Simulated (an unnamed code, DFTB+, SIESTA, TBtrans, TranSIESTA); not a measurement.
# thiophenedithiolate between two C chains: electron transport, part 4 of 7

Which level of theory is enough for the transmission of thiophenedithiolate between two C chains? The current runs along the third cell vector; the first and last atoms are layers of the leads.

SIESTA 5.4.2, TranSIESTA 5.4.2, TBtrans 5.4.2, the unnamed code and DFTB+ 25.1 with libNEGF; PBE, numerical atomic orbitals (DZP), PseudoDojo norm-conserving files converted to PSML; other levels are named step by step (the session's first sound run).

So far, conductance (G₀): step 4 (transmission at zero bias, case PBE, DZP) 0.372. Also open channels of the lead: step 4 2.00.

### 6. The open system under bias, bias 0.3 V

This step: PBE, numerical atomic orbitals (DZP), PseudoDojo norm-conserving files converted to PSML; open system by non-equilibrium Green functions (TranSIESTA 5.4.2).

The lower lead's level is set to +0.15 eV and the upper one's to -0.15 eV. The run starts from the density of the voltage before, since a large jump in bias often fails to converge.

DEV.fdf

```
SystemLabel DEV
NumberOfAtoms 25
NumberOfSpecies 3
%block ChemicalSpeciesLabel
  1 6 C
  2 16 S
  3 1 H
%endblock ChemicalSpeciesLabel
LatticeConstant 1.0 Ang
%block LatticeVectors
  14.745521 0.000000 0.000000
  0.000000 9.000000 0.000000
  0.000000 0.000000 26.760853
%endblock LatticeVectors
AtomicCoordinatesFormat Ang
%block AtomicCoordinatesAndAtomicSpecies
  7.372760 4.500000 0.640000 1
  7.372760 4.500000 1.920000 1
  7.372760 4.500000 3.200000 1
  7.372760 4.500000 4.480000 1
  7.372760 4.500000 5.760000 1
  7.372760 4.500000 7.040000 1
  7.372760 4.500000 8.320000 1
  7.372760 4.500000 9.600000 1
  8.901870 4.500001 10.451072 2
  11.495519 4.499997 12.056168 3
  9.323387 4.500001 12.151021 1
  10.600326 4.500001 12.666577 1
  8.139095 4.499997 13.380428 2
  10.600328 4.499999 14.094275 1
  9.323388 4.499999 14.609833 1
  11.495521 4.499998 14.704684 3
  8.901871 4.499996 16.309783 2
  7.372760 4.500000 17.160853 1
  7.372760 4.500000 18.440853 1
  7.372760 4.500000 19.720853 1
  7.372760 4.500000 21.000853 1
  7.372760 4.500000 22.280853 1
  7.372760 4.500000 23.560853 1
  7.372760 4.500000 24.840853 1
  7.372760 4.500000 26.120853 1
%endblock AtomicCoordinatesAndAtomicSpecies
XC.Functional GGA
XC.Authors PBE
PAO.BasisSize DZP
PAO.EnergyShift 0.01 Ry
PAO.SplitNorm 0.15
Mesh.Cutoff 250 Ry
ElectronicTemperature 300 K
Spin non-polarized
MaxSCFIterations 120
SCF.MustConverge true
SCF.DM.Tolerance 0.002
SCF.H.Tolerance 0.03 eV
TS.SCF.DM.Tolerance 0.0001
TS.SCF.H.Tolerance 3.675e-04 Ry
SCF.Mixer.Method Pulay
SCF.Mixer.Weight 0.1
SCF.Mixer.History 4
WriteMullikenPop 1
%block kgrid.MonkhorstPack
  1 0 0 0.0
  0 1 0 0.0
  0 0 6 0.0
%endblock kgrid.MonkhorstPack
%block TS.Elecs
  Left
  Right
%endblock TS.Elecs
%block TS.Elec.Left
  HS ELEC.TSHS
  DM-init bulk
  chemical-potential Left
  semi-inf-direction -A3
  electrode-position 1
  bulk true
  Eta 0.0001 eV
  Out-of-core true
  tbt.Out-of-core false
%endblock TS.Elec.Left
%block TS.Elec.Right
  HS ELEC.TSHS
  DM-init bulk
  chemical-potential Right
  semi-inf-direction +A3
  electrode-position end -1
  bulk true
  Eta 0.0001 eV
  Out-of-core true
  tbt.Out-of-core false
%endblock TS.Elec.Right
%block TS.ChemPots
  Left
  Right
%endblock TS.ChemPots
%block TS.ChemPot.Left
  mu V/2
  contour.eq
    begin
      C-Left
      T-Left
    end
%endblock TS.ChemPot.Left
%block TS.Contour.C-Left
  part circle
  from -40.0 eV + V/2 to -10 kT + V/2
  points 25
  method g-legendre
%endblock TS.Contour.C-Left
%block TS.Contour.T-Left
  part tail
  from prev to inf
  points 10
  method g-fermi
%endblock TS.Contour.T-Left
%block TS.ChemPot.Right
  mu -V/2
  contour.eq
    begin
      C-Right
      T-Right
    end
%endblock TS.ChemPot.Right
%block TS.Contour.C-Right
  part circle
  from -40.0 eV - V/2 to -10 kT - V/2
  points 25
  method g-legendre
%endblock TS.Contour.C-Right
%block TS.Contour.T-Right
  part tail
  from prev to inf
  points 10
  method g-fermi
%endblock TS.Contour.T-Right
TS.Elecs.Neglect.Principal true
TS.Contours.Eq.Pole 2.5 eV
%block TS.Contours.nEq
  neq
%endblock TS.Contours.nEq
%block TS.Contour.nEq.neq
  part line
  from -|V|/2 - 5 kT to |V|/2 + 5 kT
  delta 0.02 eV
  method mid-rule
%endblock TS.Contour.nEq.neq
SaveElectrostaticPotential true
DM.UseSaveDM true
SolutionMethod transiesta
TS.Voltage 0.3 eV
TS.SCF.dQ.Converge false
TS.Contours.nEq.Eta 0.005 eV
```

On the command line:

```
> OMP_NUM_THREADS=1 mpirun -n 2 siesta DEV.fdf > dzp.scf0.3.out
```

The program printed:

```text
[set-up: chosen lines alone; mixer, timer, moment and ruler lines and repeats of a warning are left out throughout]
                           *  WELCOME TO SIESTA  *
reinit: Reading from file DEV.fdf
reinit: System Label: DEV
# WARNING: This information might be incomplete!
siesta: System type = chain
initatomlists: Number of atoms, orbitals, and projectors:     25   309   224
redata: Spin configuration                          = none
redata: Mesh Cutoff                                 =   250.0000 Ry
redata: Max. number of SCF Iter                     =      120
Total number of electrons:   100.000000
siesta: k-grid: Number of k-points = 4
ts: Voltage                                         =    0.3000 Volts
ts: Electronic temperature                          =  300.000000 K
ts: Solution method                                 =    BTD
ts:           >> Electrodes <<
ts: >> Left
ts:   Semi-infinite direction for electrode         = negative wrt. E3
ts:   Chemical shift                                =    0.150000 eV
ts:   Electronic temperature                        =  300.000000 K
ts:   Bulk H, S in electrode region                 =    T
ts: >> Right
ts:   Semi-infinite direction for electrode         = positive wrt. E3
ts:   Chemical shift                                =   -0.150000 eV
ts:   Electronic temperature                        =  300.000000 K
ts:   Bulk H, S in electrode region                 =    T
ts:            >> Residual contour <<
ts:    Number of poles                              =   16
ts:    Number of poles                              =   16
ts:          >> Equilibrium contour <<
ts:         >> non-Equilibrium contour <<
 Left principal cell is perfect!
 Right principal cell is perfect!
Attempting to read DM, EDM from TSDE file... Succeeded...
                     *  WELCOME TO TRANSIESTA  *
InitMesh: MESH = 144 x 90 x 256 = 3317760
InitMesh: Mesh cutoff (required, used) =   250.000   252.919 Ry
[...]
transiesta: Charge distribution, target =    100.00000
Total charge                  [Q]  :     99.96218
Device                        [D]  :     50.34724
Left                          [E1] :    22.36468
Left                 / device [C1] :     1.62513
Right                         [E2] :    22.36468
Right                / device [C2] :     1.62513
Other                         [O]  :      1.63532
Excess charge                [dQ]  : -3.78158E-02
ts-q:         D        E1        C1        E2        C2         dQ
ts-q:    50.338    22.365     1.668    22.365     1.531 -0.980E-01
[...]
iscf     Eharris(eV)        E_KS(eV)     FreeEng(eV)     dDmax    Ef(eV) dHmax(eV)
ts-scf:    1    -5402.721864    -5404.864770    -5404.864770  0.151767 -4.625225  3.252286
ts-q:    50.447    22.365     1.376    22.365     1.694 -0.119E+00
ts-scf:    2    -5395.426095    -5402.531251    -5402.531251  0.573896 -4.625225  6.882354
ts-q:    50.497    22.365     1.656    22.365     1.655  0.172E+00
ts-scf:    3    -5414.424818    -5409.739570    -5409.739570  0.400258 -4.625225  1.393250
ts-q:    50.406    22.365     1.640    22.365     1.638  0.479E-01
ts-scf:    4    -5405.892866    -5407.839224    -5407.839224  0.058128 -4.625225  0.600802
ts-q:    50.335    22.365     1.623    22.365     1.620 -0.579E-01
ts-scf:    5    -5404.309512    -5406.096237    -5406.096237  0.042948 -4.625225  0.153106
ts-q:    50.350    22.365     1.626    22.365     1.625 -0.342E-01
ts-scf:    6    -5406.878709    -5406.486337    -5406.486337  0.009772 -4.625225  0.030004
ts-q:    50.347    22.365     1.625    22.365     1.624 -0.382E-01
ts-scf:    7    -5406.350573    -5406.418776    -5406.418776  0.001655 -4.625225  0.009134
ts-q:    50.347    22.365     1.625    22.365     1.625 -0.378E-01
ts-scf:    8    -5406.430870    -5406.424771    -5406.424771  0.000467 -4.625225  0.006405
ts-q:    50.347    22.365     1.626    22.365     1.624 -0.379E-01
ts-scf:    9    -5406.422799    -5406.423860    -5406.423860  0.000700 -4.625225  0.010085
ts-q:    50.347    22.365     1.625    22.365     1.625 -0.380E-01
ts-scf:   10    -5406.419914    -5406.421852    -5406.421852  0.000586 -4.625225  0.001825
ts-q:    50.347    22.365     1.626    22.365     1.625 -0.379E-01
ts-scf:   11    -5406.425649    -5406.423747    -5406.423747  0.000112 -4.625225  0.001254
ts-q:    50.347    22.365     1.626    22.365     1.625 -0.381E-01
ts-scf:   12    -5406.415921    -5406.419852    -5406.419852  0.000119 -4.625225  0.001267
ts-q:    50.347    22.365     1.626    22.365     1.625 -0.380E-01
ts-scf:   13    -5406.423440    -5406.421638    -5406.421638  0.000064 -4.625225  0.000733
SCF Convergence by DM+H criterion
max |DM_out - DM_in|         :     0.0000642316
max |H_out - H_in|      (eV) :     0.0007332298
     Q(TS) - Q(dev)          :    -0.0380235960
SCF cycle converged after 13 iterations
[...]
siesta: E_KS(eV) =            -4178.1405
[...]
Max    3.765729    constrained
[...]
Max    3.765729    constrained
[...]
transiesta: Charge distribution, target =    100.00000
Total charge                  [Q]  :     99.96198
Device                        [D]  :     50.34725
Left                          [E1] :    22.36468
Left                 / device [C1] :     1.62551
Right                         [E2] :    22.36468
Right                / device [C2] :     1.62453
Other                         [O]  :      1.63532
Excess charge                [dQ]  : -3.80236E-02
[...]
siesta: Final energy (eV):
siesta:  Band Struct. =   -1286.337854
siesta:       Kinetic =    2539.524072
siesta:       Hartree =    7059.572318
siesta:         Edftu =       0.000000
siesta:       Eso     =       0.000000
siesta:    Ext. field =       0.000000
siesta:         Exch. =   -1303.184351
siesta:         Corr. =    -120.426272
siesta:     Bulk bias =       0.000000
siesta:   Exch.-corr. =   -1423.610623
siesta:  Ion-electron =  -16425.827165
siesta:       Ion-ion =    4072.200892
siesta:       Ekinion =       0.000000
siesta: D3 dispersion =       0.000000
siesta:         Total =   -4178.140506
ts:         E-dN  =       0.511518
ts:     Band Stru =    -692.411317
ts:       Kinetic =    1249.181612
ts:      Ion-elec =  -16363.765837
ts:         Total =   -5406.421638
siesta:         Fermi =      -4.625225
siesta: Atomic forces (eV/Ang):
siesta:      1    0.000109   -0.000000   -0.274610
siesta:      2    0.000174    0.000000   -0.021944
siesta:      3    0.000431    0.000000   -0.010029
siesta:      4   -0.005953   -0.000000   -0.091084
siesta:      5   -0.016102   -0.000000   -0.326848
siesta:      6   -0.283184   -0.000000    0.008679
siesta:      7    0.110420    0.000000    0.718697
siesta:      8    0.845134    0.000000    3.734849
siesta:      9    1.513933    0.000002   -2.174449
siesta:     10    0.733235    0.000007   -0.460469
siesta:     11   -2.951717   -0.000007   -0.725985
siesta:     12    0.740395   -0.000011    0.517939
siesta:     13   -1.389792    0.000011   -0.003915
siesta:     14    0.739190    0.000008   -0.487280
siesta:     15   -2.922111   -0.000005    0.715479
siesta:     16    0.738217    0.000001    0.460366
siesta:     17    1.363493   -0.000007    2.146478
siesta:     18    1.052474    0.000005   -3.765729
siesta:     19    0.057230   -0.000003   -0.735975
siesta:     20   -0.302302    0.000000    0.542813
siesta:     21   -0.011088    0.000000    0.326806
siesta:     22   -0.005830    0.000000    0.086249
siesta:     23    0.000429   -0.000000    0.026684
siesta:     24    0.000174   -0.000000   -0.007120
siesta:     25    0.000108   -0.000000   -0.291152
siesta: ----------------------------------------
siesta:    Tot    0.007067    0.000000   -0.091550
[...]
WARNING: BASIS_ENTHALPY and BASIS_HARRIS_ENTHALPY files are deprecated. They will be removed in future releases.
[...]
Mulliken Atomic Populations:
Atom #   charge [q] valence [e]  Species
     1     0.000021    3.999979  C
     2    -0.000041    4.000041  C
     3     0.000021    3.999979  C
     4    -0.000500    4.000500  C
     5    -0.009039    4.009039  C
     6     0.014439    3.985561  C
     7    -0.037106    4.037106  C
     8    -0.162347    4.162347  C
     9     0.159603    5.840397  S
    10    -0.224464    1.224464  H
    11     0.040746    3.959254  C
    12     0.174550    3.825450  C
    13     0.106120    5.893880  S
    14     0.174921    3.825079  C
    15     0.038150    3.961850  C
    16    -0.225292    1.225292  H
    17     0.165867    5.834133  S
    18    -0.151353    4.151353  C
    19    -0.031664    4.031664  C
    20     0.013580    3.986420  C
    21    -0.007840    4.007840  C
    22    -0.000348    4.000348  C
    23     0.000021    3.999979  C
    24    -0.000041    4.000041  C
    25     0.000021    3.999979  C
--------------------
 Total     0.038024
[...]
dhscf: Vacuum level (max, mean) =    0.094939   -0.173147 eV
[...]
Job completed
Job completed
```

Numbers from this step:

- excess charge of the open region: -0.038 e

Electrostatic, mean over the points within 1.5 Å of the atoms' projections. Potential energy less that at 0 V, bias 0.3 V against z:

| z (Å) | potential energy less that at 0 V, bias 0.3 V (eV) |
| --- | --- |
| 0 | 0.150 |
| 1 | 0.144 |
| 2 | 0.138 |
| 3 | 0.132 |
| 4 | 0.127 |
| 5 | 0.123 |
| 6 | 0.122 |
| 7 | 0.123 |
| 8 | 0.111 |
| 9 | 0.0976 |
| 10 | 0.0880 |
| 11 | 0.0657 |
| 12 | 0.0227 |
| 13 | 0.00412 |
| 14 | -0.0153 |
| 15 | -0.0384 |
| 16 | -0.0802 |
| 17 | -0.0931 |
| 18 | -0.103 |
| 19 | -0.117 |
| 20 | -0.124 |
| 21 | -0.123 |
| 22 | -0.125 |
| 23 | -0.129 |
| 24 | -0.135 |
| 25 | -0.141 |
| 26 | -0.147 |

The open region is not held to a fixed charge; it ends 0.038 electron under neutrality, which can shift levels.

### 7. Transmission and current under bias, case PBE, DZP, bias 0.3 V

This step: PBE, numerical atomic orbitals (DZP), PseudoDojo norm-conserving files converted to PSML; open system by non-equilibrium Green functions (TBtrans 5.4.2).

The transmission is formed anew from the Hamiltonian under bias, and the current is its integral weighted by the difference of the leads' Fermi functions.

TBT.fdf

```
TS.Voltage 0.3 eV
%block TBT.k
  1 0 0 0.0
  0 1 0 0.0
  0 0 1 0.0
%endblock TBT.k
%block TBT.Contour.line
  from -2.0125 eV to 2.0125 eV
  delta 0.025 eV
  method mid-rule
%endblock TBT.Contour.line
TBT.T.Bulk true
TBT.DOS.Gf true
TBT.T.Eig 3
TBT.Elecs.Eta 0.0001 eV
TBT.DOS.A true
TBT.Current.Orb true
%include DEV.fdf
```

On the command line:

```
> OMP_NUM_THREADS=1 mpirun -n 2 tbtrans TBT.fdf > dzp.tbt0.3.out
```

The program printed:

```text
[set-up: chosen lines alone; mixer, timer, moment and ruler lines and repeats of a warning are left out throughout]
                           *  WELCOME TO TBtrans  *
reinit: Reading from file TBT.fdf
reinit: System Label: DEV
tbt: Number of transport k-points = 1
tbt: Electronic temperature (reference)             =  300.0000 K
tbt: Voltage                                        =    0.3000 Volts
tbt:           >> Electrodes <<
tbt: >> Left
tbt:   Chemical shift                               =    0.150000 eV
tbt:   Electronic temperature                       =  300.000000 K
tbt:   Electrode self-energy imaginary Eta          =  0.1000E-03 eV
tbt: >> Right
tbt:   Chemical shift                               =   -0.150000 eV
tbt:   Electronic temperature                       =  300.000000 K
tbt:   Electrode self-energy imaginary Eta          =  0.1000E-03 eV
ts:              >> TBtrans contour <<
 Left principal cell is perfect!
 Right principal cell is perfect!
Region (13): [A]-device
  [ 7 -- 19 ]
  [ 1 -- 6 ]
  [ 7 -- 13 ]
  [ 20 -- 25 ]
  [ 13 -- 19 ]
Region (3): [TRI] device region
tbt: Estimated file size of DEV.TBT.nc: 11.203 MB
[...]
Currents (ensure entire Fermi function window):
Left -> Right, V [V] / I [A]: 0.300000     V / 0.433178E-05 A
Left -> Right, V [V] / P [W]: 0.300000     V / -.707945E-06 W
```

Numbers from this step:

```
transmission at the Fermi level : 0.3690
current                         : 8.66e-6 A, both spins
```

One spin; bias 0.3 V. The transmission by energy, zero at the mean Fermi level:

| energy (eV) | transmission |
| --- | --- |
| -2.000 | 1.08 |
| -1.800 | 1.06 |
| -1.600 | 1.05 |
| -1.400 | 1.04 |
| -1.200 | 1.03 |
| -1.000 | 0.994 |
| -0.800 | 0.915 |
| -0.600 | 0.787 |
| -0.400 | 0.634 |
| -0.200 | 0.488 |
| 0.000 | 0.369 |
| 0.200 | 0.281 |
| 0.400 | 0.219 |
| 0.600 | 0.176 |
| 0.800 | 0.148 |
| 1.000 | 0.129 |
| 1.200 | 0.119 |
| 1.400 | 0.117 |
| 1.600 | 0.121 |
| 1.800 | 0.133 |
| 2.000 | 0.157 |

The current is 8.66 μA for both spins, so I/V is 0.373 G0. TBtrans prints one spin, half of that. By hand: Landauer's sum over the window from -0.15 to 0.15 eV: T at five even points is 0.455, 0.410, 0.369, 0.333, 0.300, Simpson's rule gives a mean of 0.372, and I ≈ 77.48 µS × 0.372 × 0.3 V = 8.64 μA, with sharp Fermi edges.

### 8. The open system under bias, bias 0.6 V

This step: PBE, numerical atomic orbitals (DZP), PseudoDojo norm-conserving files converted to PSML; open system by non-equilibrium Green functions (TranSIESTA 5.4.2).

The bias moves on to 0.6 V from the last converged density.

Changes to DEV.fdf since step 6:

```diff
@@ -149,3 +149,3 @@
 SolutionMethod transiesta
-TS.Voltage 0.3 eV
+TS.Voltage 0.6 eV
 TS.SCF.dQ.Converge false
```

On the command line:

```
> OMP_NUM_THREADS=1 mpirun -n 2 siesta DEV.fdf > dzp.scf0.6.out
```

The program printed:

```text
[...]
initatomlists: Number of atoms, orbitals, and projectors:     25   309   224
siesta: k-grid: Number of k-points = 4
ts: Voltage                                         =    0.6000 Volts
Attempting to read DM, EDM from TSDE file... Succeeded...
InitMesh: MESH = 144 x 90 x 256 = 3317760
[...]
iscf     Eharris(eV)        E_KS(eV)     FreeEng(eV)     dDmax    Ef(eV) dHmax(eV)
[...]
ts-scf:    7    -5406.319744    -5406.402772    -5406.402772  0.002005 -4.625225  0.009377
ts-q:    50.347    22.365     1.626    22.365     1.624 -0.388E-01
[...]
ts-q:    50.347    22.365     1.626    22.365     1.624 -0.391E-01
ts-scf:   10    -5406.393523    -5406.393538    -5406.393538  0.000087 -4.625225  0.001746
[...]
SCF Convergence by DM+H criterion
max |DM_out - DM_in|         :     0.0000870567
max |H_out - H_in|      (eV) :     0.0017463747
     Q(TS) - Q(dev)          :    -0.0391160458
SCF cycle converged after 10 iterations
Total charge                  [Q]  :     99.96088
Excess charge                [dQ]  : -3.91160E-02
siesta:         Total =   -4178.112405
siesta:         Fermi =      -4.625225
dhscf: Vacuum level (max, mean) =    0.244991   -0.174758 eV
Job completed
```

Electrostatic, mean over the points within 1.5 Å of the atoms' projections. Table of potential energy less that at 0 V, bias 0.6 V by z:

z (Å), potential energy less that at 0 V, bias 0.6 V (eV) and a bar from the least value:
```
        0      0.300 ##############################
        1      0.288 #############################
        2      0.276 #############################
        3      0.264 ############################
        4      0.253 ############################
        5      0.245 ###########################
        6      0.242 ###########################
        7      0.244 ###########################
        8      0.219 ##########################
        9      0.192 #########################
       10      0.171 #######################
       11      0.127 #####################
       12      0.039 #################
       13      0.002 ###############
       14     -0.037 #############
       15     -0.082 ###########
       16     -0.164 #######
       17     -0.188 #####
       18     -0.207 ####
       19     -0.235 ###
       20     -0.248 ##
       21     -0.246 ##
       22     -0.250 ##
       23     -0.259 ##
       24     -0.269 #
       25     -0.281 #
       26     -0.293
```

The open region is not held to a fixed charge; it ends 0.039 electron under neutrality, which can shift levels.

[end of part 4 of 7]

[Logs are printed without paths, hosts, clocks, repeated set-up lines and the standing remarks that a program may print on its own settings, such as how far it seeks lower states.]

[Hosts, paths, dates, database ids (printed as entryN), source tags and the programs' standing remarks are cut or masked in the printed files.]

[The hand estimate by Mott's formula is printed only where it lies within 25 % of the full integral.]
